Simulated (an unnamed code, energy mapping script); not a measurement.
# CrBr2 in a distorted CdI2 structure: energy mapping under PBE+U (4.55 eV) (strain along z +3 %), part 3 of 3

Wanted: the magnetic order of CrBr2 in a distorted CdI2 structure, its couplings and an estimate of its ordering temperature, by PBE+U (4.55 eV).

PBE with U = 4.55 eV on Cr d, ortho-atomic projectors; plane waves, U on orthogonalised atomic orbitals unless named otherwise, collinear spin, no spin–orbit coupling.

So far. Step 10 (Order 8: compensated +−, cell D of 6 atoms): The run ends antiferromagnetic, 0.51 meV a magnetic atom above the parallel order of its cell. Step 11 (Parallel start in cell E (6 atoms)): The run ends ferromagnetic. For each magnetic atom its energy differs from the parallel run of the first cell by 0.05 meV, an error that one common reference would have brought in.

## 12. Order 10: compensated +−, cell E of 6 atoms

This order reverses 2 of the 4 neighbours at 3.81 Å, 2 of the 2 neighbours at 3.98 Å and 2 of the 2 neighbours at 6.34 Å, counted for an average magnetic atom.

Contents of input.yaml:

```yaml
crystal:
  lattice:
    - [3.80759586, -0.100960435, 0.0550911671]
    - [-0.174969474, 6.796925079, 0.0550911671]
    - [-1.728060455, -3.297028694, 6.2849066845]
  atoms:
    - { symbol: Cr, position: [0.0, 0.0, 0.0], spin: 3.0 }
    - { symbol: Cr, position: [0.5, 0.5, 0.0], spin: -3.0 }
    - { symbol: Br, position: [0.13623993, 0.46057726, 0.245491848] }
    - { symbol: Br, position: [0.63623993, 0.96057726, 0.245491848] }
    - { symbol: Br, position: [0.86376007, 0.53942274, 0.754508152] }
    - { symbol: Br, position: [0.36376007, 0.03942274, 0.754508152] }
magnetization:
  spin_polarized: true
kpoints:
  mp_grid: { grid: [7, 5, 4] }
hamiltonian:
  xc: pbe
  hubbard:
    sites:
      - { species: Cr, l: d, u_eff: 4.55 }
      - { site: 0, l: d, u_eff: 4.55, starting_ns: [{ spin: up, occupation_matrix: cr1_major }, { spin: down, occupation_matrix: cr1_minor }] }
      - { site: 1, l: d, u_eff: 4.55, starting_ns: [{ spin: up, occupation_matrix: cr1_minor }, { spin: down, occupation_matrix: cr1_major }] }
    projectors: ortho-atomic
    occupation_matrices:
      cr1_major:
        matrix:
          - [0.994, -0.012, -0.007, -0.005, -0.008]
          - [-0.012, 0.642, -0.203, -0.137, -0.238]
          - [-0.007, -0.203, 0.876, -0.08, -0.137]
          - [-0.005, -0.137, -0.08, 0.942, -0.093]
          - [-0.008, -0.238, -0.137, -0.093, 0.835]
      cr1_minor:
        matrix:
          - [0.025, 0.005, 0.003, -0.001, -0.002]
          - [0.005, 0.089, 0.018, 0.013, 0.047]
          - [0.003, 0.018, 0.069, 0.031, 0.013]
          - [-0.001, 0.013, 0.031, 0.05, 0.006]
          - [-0.002, 0.047, 0.013, 0.006, 0.057]
scf:
  occupations: { method: fermi_dirac, width: 0.03 }
output:
  eigenvalues: true
```

Started as:

```sh
> dft run input.yaml --threads 4 --pin off --max-ram 8192MiB --backend cpu --events-out ev --progress --plain --runs-dir out
```

Numbers of over 12 decimals in the logs are rounded to 6 here.

Output:

```text
[...]
Crystal: 6 atoms, lattice volume = 163.922 Å³
Basis set: ecut = 420 eV, 3227 PW (Γ)
Bands: 38, of which v1, the nominal top of the filled ones, is band 28 counted from 1 (27 counted from 0)
Symmetry: 2 space group operations
[...]
k-points: 71 of 140
[...]
Starting moments: Σ|m| = 6 μB on 2 of 6 sites
[...]
k-point 0 ↑: bands = [... 24 lower, 3.2657, 3.4137, 3.4923, 4.3394, 6.1818, 7.9951, 8.7525, 8.8508, ... 6 higher]
  k-point 1 ↑: bands = [... 24 lower, 2.9949, 3.3178, 3.3603, 4.3941, 6.2234, 8.4762, 8.8102, 8.8398, ... 6 higher]
  k-point 2 ↑: bands = [... 24 lower, 2.9656, 3.2544, 3.3066, 4.4289, 6.2631, 8.6907, 8.8115, 9.1008, ... 6 higher]
  k-point 70 ↓: bands = [... 24 lower, 2.4529, 2.7671, 3.0315, 4.2209, 6.2640, 8.8317, 9.1491, 9.5665, ... 6 higher]
Occupation matrices written to <dir>
[key lines of the parts left out:]
SCF converged after 15 iterations
Magnetization: 0.0000 μB (28.0000 up, 28.0000 down)
Free energy (F): -17889.123510 eV
Fermi energy:    5.139500 eV
```

Elapsed: 36 s, on 4 threads of Arm Neoverse V1, shared host; peak memory 1 GiB; 2.2 min of CPU time.

The run ends antiferromagnetic, 2.23 meV a magnetic atom above the parallel order of its cell.

## 13. The fit

Each energy difference is a sum of couplings weighted by the pairs that the order reverses. A few near shells are fitted to the differences by least squares. Energies are those extrapolated to zero occupation width, not the free energies F.

The orders side by side; each is measured from the parallel order in the same cell and on the same mesh:

```csv
order,atoms,energy (meV a magnetic atom),moments (μB),moments kept as typed,"opposed neighbours at 3.81, 3.98, 6.34 Å"
parallel in cell A,6,0.00,3.64,yes,"0, 0, 0"
compensated +− in cell A,6,-7.01,3.62,yes,"4, 0, 0"
parallel in cell B,6,0.00,3.64,yes,"0, 0, 0"
compensated +− in cell B,6,2.11,3.62,yes,"2, 2, 0"
parallel in cell C,6,0.00,3.64,yes,"0, 0, 0"
compensated +− in cell C,6,-7.77,3.63,yes,"4, 0, 2"
parallel in cell D,6,0.00,3.64,yes,"0, 0, 0"
compensated +− in cell D,6,0.51,3.64,yes,"0, 0, 2"
parallel in cell E,6,0.00,3.64,yes,"0, 0, 0"
compensated +− in cell E,6,2.23,3.62,yes,"2, 2, 2"
```

The Heisenberg fit (each pair counts twice, positive J is ferromagnetic):

```csv
pair,distance (Å),neighbours,J (meV)
Cr–Cr,3.81,4,-0.959
Cr–Cr,3.98,2,1.43
Cr–Cr,6.34,2,-0.0138
Cr–Cr,7.30,4,0.0765
```

These orders cannot tell some unfitted shells from fitted ones: the value at 3.81 Å holds J(3.81) + J(6.80), the value at 3.98 Å holds J(3.98) + J(6.49) and the value at 7.30 Å holds J(7.30) + J(9.37); other unfitted shells add to the values wholly or in part. No temperature is drawn.

Adding the shell at 7.49 Å gives -0.96, 1.4, -2.1e-4, 0.094 and -0.015 meV, an exact solve that tests nothing.

## 14. Comparison

The first set of orders, under PBE+U (4.55 eV), strain along z +0 %, took 21 min of CPU time summed over its finished orders (seed run apart), these 22 min.

```csv
quantity,this set,first set
"J at 3.81 Å, meV",-0.959,-0.873
"J at 3.98 Å, meV",1.43,1.96
"J at 6.34 Å (6.16 Å in the first set), meV",-0.0138,-0.0159
"J at 7.30 Å (7.15 Å in the first set), meV",0.0765,0.0915
```

The coupling that led in the first set goes from 1.96 to 1.43 meV.

## 15. What came out

```yaml
lowest_order_tried: compensated +− in cell C
largest_fitted_value_a_combination_of_shells_cr_cr_at_3p98_a: 1.43 meV
```

Of the orders tried, CrBr2 in a distorted CdI2 structure (strain along z +3 %) prefers the order “compensated +− in cell C” under PBE+U (4.55 eV), with 4 of 4 neighbours at 3.81 Å, 0 of 2 neighbours at 3.98 Å and 2 of 2 neighbours at 6.34 Å opposed. The largest fitted value is 1.4 meV, at 3.98 Å. It is a combination of shells that these orders cannot split, so neither its size nor its sign can be laid on that pair alone. The orders also reverse pairs at 6.49, 6.80 and 7.49 Å, which are not fitted, so the fitted values hold their part too. No fitted order reverses the pairs at 7.62 and 7.97 Å, so their coupling is unknown and is set to zero in the model. With 5 differences for 4 couplings the fit misses by 0.087 meV at most, a small part of the spread. In the fitted orders moments change by up to 0.33 % against the parallel run of the same cell, so their size stays put. With a near shell that the orders cannot separate, no temperature is given. The program narrowed the symmetry for the carried occupation matrices. Where that marks an ordered orbital filling, bonds of one length need not share one coupling; each fitted J is a mean over the bonds that the orders reverse. The cell was built from a prototype and relaxed before the change was imposed without further relaxation; a distortion that needs a larger cell, or another structure that the compound may prefer, is not captured.

[Logs and program files are shortened in this print: banners, set-up blocks, solver, clock and traceback lines can be left out without a mark of their own.]

[Logs are printed without paths, hosts, clocks, repeated set-up lines and the standing remarks that a program may print on its own settings, such as how far it seeks lower states.]

[Hosts, paths, dates, database ids (printed as entryN), source tags and the programs' standing remarks are cut or masked in the printed files.]

[Where a cell is said to come from a database of computed structures, the database is the Materials Project.]
